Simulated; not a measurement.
## From PBE to G0W0: Bi2S3 (Bismuthinite)

Aim: the quasiparticle gap of Bi2S3 (Bismuthinite), starting from PBE.

Method: PBE, then G0W0 on it, plane waves, PAW.

The database entry behind the starting cell differs from later determinations by our own check (about 0.4 % long), so it need not match the best structure at ambient conditions.

## (1) The starting structure

The structure is orthorhombic, space group Pnma (No. 62). Conventional cell: a = 11.345 Å, b = 3.994 Å, c = 11.193 Å, α = 90.00°, β = 90.00°, γ = 90.00°. Nearest to Bi lie 6 S at 2.67 to 3.07 Å. Bi has 7 S at 2.60 to 3.34 Å nearest. Nearest to S lie 3 Bi at 2.70 to 2.76 Å. Nearest to S lie 5 Bi at 2.60 to 3.07 Å. Nearest to S lie 5 Bi at 2.67 to 3.34 Å. Farther neighbours and most contacts between anions are not listed.

The cell and positions come from the Crystallography Open Database and are kept as given unless a step says otherwise. Spin-orbit coupling is left out unless a step names it. The default PAW set here is soft_2. Its files were made with PBE.

## (2) The PBE band structure

Levels along a band path and on the mesh show where this functional puts the band edges.

This step: DFT, PBE, plane waves, PAW.

input.yaml reads:

```yaml
crystal:
  lattice:
    - [11.345, 0.0, 0.0]
    - [0.0, 3.994, 0.0]
    - [0.0, 0.0, 11.193]
  atoms:
    - { symbol: Bi, position: [0.4835, 0.25, 0.3257] }
    - { symbol: Bi, position: [0.0165, 0.75, 0.8257] }
    - { symbol: Bi, position: [0.9835, 0.25, 0.1743] }
    - { symbol: Bi, position: [0.5165, 0.75, 0.6743] }
    - { symbol: Bi, position: [0.3407, 0.75, 0.0339] }
    - { symbol: Bi, position: [0.1593, 0.25, 0.5339] }
    - { symbol: Bi, position: [0.8407, 0.75, 0.4661] }
    - { symbol: Bi, position: [0.6593, 0.25, 0.9661] }
    - { symbol: S, position: [0.2835, 0.25, 0.1943] }
    - { symbol: S, position: [0.2165, 0.75, 0.6943] }
    - { symbol: S, position: [0.7835, 0.25, 0.3057] }
    - { symbol: S, position: [0.7165, 0.75, 0.8057] }
    - { symbol: S, position: [0.5495, 0.75, 0.1286] }
    - { symbol: S, position: [0.9505, 0.25, 0.6286] }
    - { symbol: S, position: [0.0495, 0.75, 0.3714] }
    - { symbol: S, position: [0.4505, 0.25, 0.8714] }
    - { symbol: S, position: [0.3767, 0.75, 0.4414] }
    - { symbol: S, position: [0.1233, 0.25, 0.9414] }
    - { symbol: S, position: [0.8767, 0.75, 0.0586] }
    - { symbol: S, position: [0.6233, 0.25, 0.5586] }
kpoints:
  mp_grid: { grid: [2, 6, 2] }
  band_path:
    path:
      - [[0.0, 0.0, 0.0], [0.5, 0.0, 0.0], [0.5, 0.5, 0.0], [0.0, 0.5, 0.0], [0.0, 0.0, 0.0], [0.0, 0.0, 0.5], [0.5, 0.0, 0.5], [0.5, 0.5, 0.5], [0.0, 0.5, 0.5], [0.0, 0.0, 0.5]]
      - [[0.5, 0.0, 0.0], [0.5, 0.0, 0.5]]
      - [[0.0, 0.5, 0.0], [0.0, 0.5, 0.5]]
      - [[0.5, 0.5, 0.0], [0.5, 0.5, 0.5]]
    npoints: 6
hamiltonian:
  xc: pbe
scf:
  occupations: { method: fermi_dirac, width: 0.02 }
  n_extra_bands: 10
output:
  eigenvalues: true
  forces: true
  stress: true
```

The run is started by

```sh
> dft run input.yaml --threads 32 --pin off --max-ram 129024MiB --backend cuda --events-out ev --progress --plain --runs-dir out --devices 1 --max-vram 157GiB  # rebuilt from the run's record
```

Numbers of over 12 decimals in the logs are rounded to 6 here.

Log:

```text
scf.n_extra_bands = 10 over 96 filled bands (N_el = 192.0): the run solves 106 bands
GPUs: using 1 of 1 available (devices: 1).
Engine: dft, aarch64-unknown-linux-gnu
Pseudopotentials: kind: paw
Pseudopotential: Bi, paw, valence charge 15, recommended cutoff 420 eV (normal), Bi.paw
Pseudopotential: S, paw, valence charge 6, recommended cutoff 420 eV (normal), S.paw
Functional definition: PBE
  parameter kappa = 0.804
  parameter beta = 0.066725
  exchange = pbe_x(kappa = kappa, mu = beta*pi^2/3)
  correlation = pbe_c(beta = beta)
device memory: the entry about to start is reckoned to put 20.6 GiB on a device that reports 182.5 GiB free (of which the cap on the GPU budget leaves the run 157.0 GiB)
GPU FFT provider: cuFFT
GPU libraries: cuBLAS 13.8.1, cuFFT 12.4.0, cuSOLVER 12.3.2
GPU matrix products: emulated (plane waves: as basis.precision tells), large ones in fixed point in workspaces of 1.00 GiB
Crystal: 20 atoms, lattice volume = 507.176 Å³
Basis set: ecut = 420 eV, 9929 PW (Γ), exchange–correlation on 160×54×150 points (8 copies of the dense FFT grid, shifted against one another)
Bands: 106, of which v1, the nominal top of the filled ones, is band 96 counted from 1 (95 counted from 0)
Symmetry: 8 space group operations
Space group: Pnma (ITA 62), of the structure as read, at distance tolerance 8.0e-5 Å
k-points: 16 of 24
Non-local potential: Bi, projectors of the file, l = 0: 2, l = 1: 2, l = 2: 2, l = 3: 2
Non-local potential: S, projectors of the file, l = 0: 2, l = 1: 2, l = 2: 2
PAW form: soft (Blöchl's): semilocal exchange-correlation on the pseudo side does not see the compensation charge
PAW one-centre angular grid: Bi, 590 points (default); XC on 64 Gauss nodes
PAW one-centre angular grid: S, 110 points (default); XC on 64 Gauss nodes
Initial density: superposition of atomic densities (neutral atoms: chi_scale 0, normalization atom), corrected by the library's trained network
Initial wavefunctions: pseudopotential atomic-orbital guess
GPU buffer pool allocated for 162000 grid points (all kernels)
GPU transforms: local potential and band sums: pruned to the plane-wave sphere, on 75×27×75
Functional: x = pbe(κ = 0.804, μ = 0.219515), c = pbe(β = 0.066725)
SCF iter   1: F=—  HF=-110004.219237 eV  |F-HF|=—  |Δ(HF+E_count)|=         —  Δρ=1.23e-3  dr2=6.82e-3  ethr=1.77e-3  ⟨swp⟩=6.3  Hψ=6921  notcnv=0
preconditioner: auto → Resta (q_TF=auto, 2.321 Å⁻¹)  ε∞=3.3  [insulator: Δε(μ)=1.425 eV  Ē_g=15.077 eV  σ=0.020 eV  W_gap=1.00  n_scr=114 (ndim 8)  ℏωp=22.8 eV  f_vac=0.012  D(μ)=0.00/eV (n_scr^D=0)  ε∞_Penn≈3.3]
SCF iter   2: F=—  HF=-110004.216437 eV  |F-HF|=—  |Δ(HF+E_count)|=   2.80e-3  Δρ=6.70e-4  dr2=1.28e-3  ethr=3.55e-6  ⟨swp⟩=2.2  Hψ=3666  notcnv=0  defer=60
SCF iter   3: F=—  HF=-110004.217666 eV  |F-HF|=—  |Δ(HF+E_count)|=   1.23e-3  Δρ=3.34e-4  dr2=3.29e-4  ethr=6.64e-7  ⟨swp⟩=3.0  Hψ=3299  notcnv=0  defer=60
SCF iter   4: F=—  HF=-110004.218412 eV  |F-HF|=—  |Δ(HF+E_count)|=   7.46e-4  Δρ=6.68e-5  dr2=2.37e-5  ethr=1.71e-7  ⟨swp⟩=2.0  Hψ=2521  notcnv=0  defer=60
SCF iter   5: F=—  HF=-110004.218814 eV  |F-HF|=—  |Δ(HF+E_count)|=   4.01e-4  Δρ=2.39e-5  dr2=6.90e-6  ethr=1.23e-8  ⟨swp⟩=2.0  Hψ=3161  notcnv=0  defer=60
SCF iter   6: F=—  HF=-110004.218818 eV  |F-HF|=—  |Δ(HF+E_count)|=   4.42e-6  Δρ=8.46e-6  dr2=7.58e-7  ethr=3.59e-9  ⟨swp⟩=2.0  Hψ=2329  notcnv=0  defer=60
SCF iter   7: F=—  HF=-110004.218819 eV  |F-HF|=—  |Δ(HF+E_count)|=   7.06e-7  Δρ=4.62e-6  dr2=1.83e-7  ethr=3.95e-10  ⟨swp⟩=2.4  Hψ=2784  notcnv=0  defer=60
SCF iter   8: F=-110004.218819 eV  HF=-110004.218819 eV  |F-HF|=2.11e-9  |Δ(HF+E_count)|=   4.63e-8  Δρ=1.84e-6  dr2=1.12e-8  ethr=5.21e-11  ⟨swp⟩=8.6  Hψ=7410  notcnv=0
SCF 1 converged in 8 iterations: F = -110004.218819 eV  dr2 = 1.12e-8
  greatest PAW one-centre occupation: 0.990 electrons in one spin orbital (limit 2), on the Bi atom at site 6 (counted from 0), in its partial waves of l = 2
concurrent solve slots: 26 of 32 are kept, ahead of what memory takes: no pass of the eigensolver takes more rounds on 26
device memory: the entry about to start is reckoned to put 18.6 GiB on a device that reports 182.5 GiB free (of which the cap on the GPU budget leaves the run 157.0 GiB)
NSCF: frozen V_eff on 76 k-points
SCF converged after 8 iterations
Free energy (F): -110004.218819 eV
Harris-Foulkes:  -110004.218819 eV  (|F-HF|=2.11e-9)
Internal energy: -110004.218819 eV  (E = F + TS)
E sigma→0 (E₀):  -110004.218819 eV
Fermi energy:    8.281720 eV
--- Per-component energies (eV) ---
  E_band       = -931.240547
  E_kinetic    = 3683.815576
  E_local      = -14399.547381  (includes V_loc(G=0)·N_el)
  E_nonlocal   = 4843.263908
  E_hartree    = 4747.786072
  E_xc         = -2379.065558
  E_vxc        = -2205.782591  (∫ρ·V_xc dr)
  E_paw        = -92506.944085  (= ΣΔE_a)
  E_vpaw       = -2348.566555  (= ΣTr[D̂ρ^β])
  E_aug_tail   = -0.003399  (compensation charges beyond the density's cutoff)
  E_ewald      = -13993.523952
  E_smearing   = -0.000000  (= −TS)
  E_closure    = -0.000000  (closes the sum)
  Σ components = -110004.218819   (vs F -110004.218819, Δ=0.00e0)
--- Forces (eV/Å), atoms counted from 1 ---
  atom   1  Bi     0.15686016    -0.00000000    -0.06437339
  atom   2  Bi    -0.15686016    -0.00000000    -0.06437339
  atom   3  Bi     0.15686016     0.00000000     0.06437339
  atom   4  Bi    -0.15686016     0.00000000     0.06437339
  atom   5  Bi    -0.16193455    -0.00000000    -0.04248117
  atom   6  Bi     0.16193455    -0.00000000    -0.04248117
  atom   7  Bi    -0.16193455     0.00000000     0.04248117
  atom   8  Bi     0.16193455     0.00000000     0.04248117
  atom   9  S      0.00492576     0.00000000    -0.12811962
  atom  10  S     -0.00492576     0.00000000    -0.12811962
  atom  11  S      0.00492576    -0.00000000     0.12811962
  atom  12  S     -0.00492576    -0.00000000     0.12811962
  atom  13  S      0.13090397    -0.00000000     0.07114709
  atom  14  S     -0.13090397    -0.00000000     0.07114709
  atom  15  S      0.13090397     0.00000000    -0.07114709
  atom  16  S     -0.13090397    -0.00000000    -0.07114709
  atom  17  S     -0.04092665     0.00000000     0.18576503
  atom  18  S      0.04092665    -0.00000000     0.18576503
  atom  19  S     -0.04092665     0.00000000    -0.18576503
  atom  20  S      0.04092665    -0.00000000    -0.18576503
  max |Σ_I F_I| component: 5.55e-17 eV/Å
--- Stress (GPa, compression-positive) ---
        1.940415       0.000000      -0.000000
        0.000000       1.494432       0.000000
       -0.000000       0.000000       1.143425
  P = ⅓ Tr σ = 1.5261 GPa (15.261 kbar)
--- Band table (eV; the first three rows and the last of 16) ---
[... rows of the band table ...]
```

Wall time 3.5 s (1 × NVIDIA GB200 with 32 threads of Arm Neoverse V2, shared host); peak memory 1.2 GiB.

This step gave:

```yaml
pressure: 1.526 GPa
filled_bands: 96
gap: 1.391 eV
valence_top_at: k = (0.333, 0.000, 0.000)
conduction_bottom_at: k = (0.000, 0.000, 0.083)
least_direct_gap: 1.426 eV
```

Over mesh and path the gap is 1.391 eV, from k = (0.333, 0.000, 0.000) to k = (0.000, 0.000, 0.083). The least direct gap found is 1.426 eV, at k = (0.000, 0.000, 0.167). On the 2×6×2 mesh alone the same run gives 1.423 eV, so that mesh misses an edge of PBE: 1.423 − 1.391 = +0.032 eV.

Electronic bands along the path, in eV, zero at the top of the highest nominally filled band:

| point | band 93 | band 94 | band 95 | band 96 | band 97 | band 98 | band 99 | band 100 |
| --- | --- | --- | --- | --- | --- | --- | --- | --- |
| Γ | -0.23 | -0.22 | -0.16 | -0.11 | 1.40 | 1.72 | 1.87 | 2.13 |
| halfway | -0.30 | -0.27 | -0.14 | -0.01 | 1.62 | 1.65 | 1.92 | 2.00 |
| X | -0.31 | -0.31 | -0.03 | -0.03 | 1.73 | 1.73 | 1.93 | 1.93 |
| halfway | -0.43 | -0.43 | -0.38 | -0.38 | 1.70 | 1.70 | 2.73 | 2.73 |
| S | -0.37 | -0.37 | -0.37 | -0.37 | 2.44 | 2.44 | 2.44 | 2.44 |
| halfway | -0.47 | -0.47 | -0.32 | -0.32 | 2.31 | 2.31 | 2.45 | 2.45 |
| Y | -0.52 | -0.52 | -0.27 | -0.27 | 2.30 | 2.30 | 2.39 | 2.39 |
| halfway | -0.49 | -0.39 | -0.30 | -0.22 | 1.61 | 2.14 | 2.51 | 2.71 |
| Γ | -0.23 | -0.22 | -0.16 | -0.11 | 1.40 | 1.72 | 1.87 | 2.13 |
| halfway | -0.36 | -0.35 | -0.14 | -0.02 | 1.41 | 1.70 | 2.01 | 2.28 |
| Z | -0.33 | -0.33 | -0.11 | -0.11 | 1.56 | 1.56 | 2.33 | 2.33 |
| halfway | -0.32 | -0.32 | -0.12 | -0.12 | 1.60 | 1.60 | 2.30 | 2.30 |
| U | -0.26 | -0.26 | -0.16 | -0.16 | 1.64 | 1.64 | 2.27 | 2.27 |
| halfway | -0.32 | -0.32 | -0.22 | -0.22 | 2.31 | 2.31 | 2.35 | 2.35 |
| R | -0.62 | -0.62 | -0.62 | -0.62 | 2.26 | 2.26 | 2.26 | 2.26 |
| halfway | -0.64 | -0.64 | -0.47 | -0.47 | 2.10 | 2.10 | 2.33 | 2.33 |
| T | -0.56 | -0.56 | -0.38 | -0.38 | 1.99 | 1.99 | 2.33 | 2.33 |
| halfway | -0.41 | -0.41 | -0.22 | -0.22 | 2.08 | 2.08 | 2.21 | 2.21 |
| Z | -0.33 | -0.33 | -0.11 | -0.11 | 1.56 | 1.56 | 2.33 | 2.33 |
| jump to X | -0.31 | -0.31 | -0.03 | -0.03 | 1.73 | 1.73 | 1.93 | 1.93 |
| halfway | -0.28 | -0.28 | -0.06 | -0.06 | 1.64 | 1.64 | 2.16 | 2.16 |
| U | -0.26 | -0.26 | -0.16 | -0.16 | 1.64 | 1.64 | 2.27 | 2.27 |
| jump to Y | -0.52 | -0.52 | -0.27 | -0.27 | 2.30 | 2.30 | 2.39 | 2.39 |
| halfway | -0.51 | -0.51 | -0.43 | -0.43 | 2.09 | 2.09 | 2.33 | 2.33 |
| T | -0.56 | -0.56 | -0.38 | -0.38 | 1.99 | 1.99 | 2.33 | 2.33 |
| jump to S | -0.37 | -0.37 | -0.37 | -0.37 | 2.44 | 2.44 | 2.44 | 2.44 |

The electronic bands as a text plot (rows in eV):

```
    2.7 |      ++++      ++++
    2.5 |          +++  ++++                     +         +  +
    2.3 |     +     +++++   +   ++++++  ++++ ++++ +  +++  + ++ ++
    2.2 |+   +            ++ +++       +  ++++     +++   + +
    2.0 | +       +     +    +  +     ++      +++  ++   +   ++
    1.9 |++++++               ++      +          ++   ++
    1.7 |++++  +++       +  + +++                       ++
    1.6 | +               ++     +++++                    +
    1.4 |+                   ++++
    1.2 |
    1.1 |
    0.9 |
    0.8 |
    0.6 |
    0.5 |
    0.3 |
    0.2 |
    0.0 |*****                 ***                      **
   -0.2 |**             ******************         *****  *
   -0.3 |*************** ***** *******  ***    ****  ******* **
   -0.5 |      **** *************     **  **  *   ******** **  *
   -0.6 |     ****      **       *****    ***********     *  *  *
   -0.8 |         *  ***                         *         **
   -0.9 |          **                      ******            ****
         Γ X        S Y        Γ  Z U        R  T      Z|XU|YT|SR
```

[end of part 1 of 2]

[Paths, hosts, dates, memory and timing lines, banners, echoed tables and standing remarks are left out of the program output.]

[Logs are printed without paths, hosts, clocks, repeated set-up lines and the standing remarks that a program may print on its own settings, such as how far it seeks lower states.]

[Runs of the session that timed out or met a known fault of the program may be left out.]

[Cells called generated may have been cut or substituted from an entry of the Crystallography Open Database or the Materials Project.]

[Hosts, paths, dates, database ids (printed as entryN), source tags and the programs' standing remarks are cut or masked in the printed files.]

[Where an RPA ε∞ is given, it is that of the G0W0 mesh and is not shown converged in it. Names of k-points follow the symmetry that the program found, which can be lower than the space group named. Band edges on a path are those of the sampled points; other points can move an edge, and change direct to indirect where valleys lie close.]

[Hybrid gaps are those of their k-mesh and are not shown converged in it.]
